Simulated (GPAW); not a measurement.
# Calculated records

```cif
data_cu6h
_symmetry_space_group_name_H-M 'P 1'
_symmetry_Int_Tables_number 1
_cell_length_a 9.0000
_cell_length_b 9.0000
_cell_length_c 28.9160
_cell_angle_alpha 90.000
_cell_angle_beta 90.000
_cell_angle_gamma 90.000
_cell_volume 2342.20
loop_
_atom_site_label
_atom_site_type_symbol
_atom_site_fract_x
_atom_site_fract_y
_atom_site_fract_z
_atom_site_occupancy
Cu1 Cu 0.50000 0.50000 0.03977 1
Cu2 Cu 0.50000 0.50000 0.11931 1
Cu3 Cu 0.50000 0.50000 0.19885 1
Cu4 Cu 0.50000 0.50000 0.27839 1
Cu5 Cu 0.50000 0.50000 0.35793 1
Cu6 Cu 0.50000 0.50000 0.43268 1
H7 H 0.50000 0.50000 0.48499 1
H8 H 0.50000 0.50000 0.51501 1
Cu9 Cu 0.50000 0.50000 0.56732 1
Cu10 Cu 0.50000 0.50000 0.64207 1
Cu11 Cu 0.50000 0.50000 0.72161 1
Cu12 Cu 0.50000 0.50000 0.80115 1
Cu13 Cu 0.50000 0.50000 0.88069 1
Cu14 Cu 0.50000 0.50000 0.96023 1
_calc_subject 'H2 in line between two Cu chains: relaxation, then transmission at several levels'
_calc_method 'GPAW LCAO, PAW setups; Landauer transmission from Green's functions with principal layers (ASE), zero bias (and 2 further levels or steps)'
_calc_program 'GPAW 26.7.0'
_calc_settings_of_one_run 'DZP basis, PBE, grid spacing 0.2 Å, smearing width 0.1 eV, energies (-2, 2, 0.025) eV, broadening 0.0001 eV, 1×1×3 SCF mesh, 16 k-points along the leads, period 6.9 Å, temperature 300 K, bias (0.1, 0.2, 0.5, 1, 1.5, 2) V'
_calc_cost '7 runs, 6.6 min in all on 1 thread of Arm Neoverse V1, shared host (the runs of this entry)'
_calc_notes 'The leads kept an estimated spacing and the cell its length, so the junction may be under some tension or compression. The geometry comes from the orbital basis, which tends to overbind, and kept the symmetry of the start, so a structure of lower symmetry may lie lower. The currents use the zero-bias T(E) throughout, which holds only while the bias is small against the distance to the nearest feature.'
_calc_conductance '0.665 G₀'
_calc_transmission_at_the_fermi_level_mean_of_the_spins '0.664'
```

```cif
data_na14cu
_symmetry_space_group_name_H-M 'P 1'
_symmetry_Int_Tables_number 1
_cell_length_a 9.0000
_cell_length_b 9.0000
_cell_length_c 48.3254
_cell_angle_alpha 90.000
_cell_angle_beta 90.000
_cell_angle_gamma 90.000
_cell_volume 3914.36
loop_
_atom_site_label
_atom_site_type_symbol
_atom_site_fract_x
_atom_site_fract_y
_atom_site_fract_z
_atom_site_occupancy
Na1 Na 0.50000 0.50000 0.03414 1
Na2 Na 0.50000 0.50000 0.10243 1
Na3 Na 0.50000 0.50000 0.17072 1
Na4 Na 0.50000 0.50000 0.23900 1
Na5 Na 0.50000 0.50000 0.30729 1
Na6 Na 0.50000 0.50000 0.37558 1
Na7 Na 0.50000 0.50000 0.44388 1
Cu8 Cu 0.50000 0.50000 0.50000 1
Na9 Na 0.50000 0.50000 0.55612 1
Na10 Na 0.50000 0.50000 0.62442 1
Na11 Na 0.50000 0.50000 0.69271 1
Na12 Na 0.50000 0.50000 0.76100 1
Na13 Na 0.50000 0.50000 0.82928 1
Na14 Na 0.50000 0.50000 0.89757 1
Na15 Na 0.50000 0.50000 0.96586 1
_calc_subject 'Ballistic transport through a Na chain with one Cu atom in line, from relaxation to T(E)'
_calc_method 'GPAW LCAO, PAW setups; Landauer transmission from Green's functions with principal layers (ASE), zero bias (and 2 further levels or steps)'
_calc_program 'GPAW 26.7.0'
_calc_settings_of_one_run 'DZP basis, PBE, grid spacing 0.2 Å, smearing width 0.1 eV, energies (-2, 2, 0.025) eV, broadening 0.0001 eV, 1×1×2 SCF mesh, 9 k-points along the leads, period 13.2 Å, temperature 300 K, bias (0.1, 0.2, 0.5, 1, 1.5, 2) V'
_calc_cost '7 runs, 12 min in all on 1 thread of Arm Neoverse V1, shared host (the runs of this entry)'
_calc_notes 'The leads kept an estimated spacing and the cell its length, so the junction may be under some tension or compression. The geometry comes from the orbital basis, which tends to overbind, and kept the symmetry of the start, so a structure of lower symmetry may lie lower. The run had no spin polarisation, so a magnetic state, which chains and small molecules with open shells often have, wasn’t tested. The currents use the zero-bias T(E) throughout, which holds only while the bias is small against the distance to the nearest feature.'
_calc_conductance '0.567 G₀'
_calc_transmission_at_the_fermi_level_mean_of_the_spins '0.569'
_calc_thermopower '-1.65 μV/K'
_calc_open_channels_of_the_lead_there '1'
```

```cif
data_ag7c
_symmetry_space_group_name_H-M 'P 1'
_symmetry_Int_Tables_number 1
_cell_length_a 9.0000
_cell_length_b 9.0000
_cell_length_c 39.6484
_cell_angle_alpha 90.000
_cell_angle_beta 90.000
_cell_angle_gamma 90.000
_cell_volume 3211.52
loop_
_atom_site_label
_atom_site_type_symbol
_atom_site_fract_x
_atom_site_fract_y
_atom_site_fract_z
_atom_site_occupancy
Ag1 Ag 0.50000 0.50000 0.03354 1
Ag2 Ag 0.50000 0.50000 0.10063 1
Ag3 Ag 0.50000 0.50000 0.16772 1
Ag4 Ag 0.50000 0.50000 0.23481 1
Ag5 Ag 0.50000 0.50000 0.30190 1
Ag6 Ag 0.50000 0.50000 0.36899 1
Ag7 Ag 0.50000 0.50000 0.43425 1
C8 C 0.50000 0.50000 0.48403 1
C9 C 0.50000 0.50000 0.51597 1
Ag10 Ag 0.50000 0.50000 0.56575 1
Ag11 Ag 0.50000 0.50000 0.63101 1
Ag12 Ag 0.50000 0.50000 0.69810 1
Ag13 Ag 0.50000 0.50000 0.76519 1
Ag14 Ag 0.50000 0.50000 0.83228 1
Ag15 Ag 0.50000 0.50000 0.89937 1
Ag16 Ag 0.50000 0.50000 0.96646 1
_calc_subject 'C2 in line between two Ag chains: relaxation, then transmission at several levels'
_calc_method 'GPAW LCAO, PAW setups; Landauer transmission from Green's functions with principal layers (ASE), zero bias (and 2 further levels or steps)'
_calc_program 'GPAW 26.7.0'
_calc_settings_of_one_run 'DZP basis, PBE, grid spacing 0.2 Å, smearing width 0.1 eV, energies (-2, 2, 0.025) eV, broadening 0.0001 eV, 1×1×2 SCF mesh, 11 k-points along the leads, period 10.64 Å, temperature 300 K, bias (0.1, 0.2, 0.5, 1, 1.5, 2) V'
_calc_cost '7 runs, 16 min in all on 1 thread of Arm Neoverse V1, shared host (the runs of this entry)'
_calc_notes 'The leads kept an estimated spacing and the cell its length, so the junction may be under some tension or compression. The geometry comes from the orbital basis, which tends to overbind, and kept the symmetry of the start, so a structure of lower symmetry may lie lower. The currents use the zero-bias T(E) throughout, which holds only while the bias is small against the distance to the nearest feature.'
_calc_conductance '0.212 G₀'
_calc_transmission_at_the_fermi_level_mean_of_the_spins '0.211'
_calc_thermopower '16.8 μV/K'
_calc_open_channels_of_the_lead_there '1'
```

[Logs are printed without paths, hosts, clocks, repeated set-up lines and the standing remarks that a program may print on its own settings, such as how far it seeks lower states.]

[Hosts, paths, dates, database ids (printed as entryN), source tags and the programs' standing remarks are cut or masked in the printed files.]
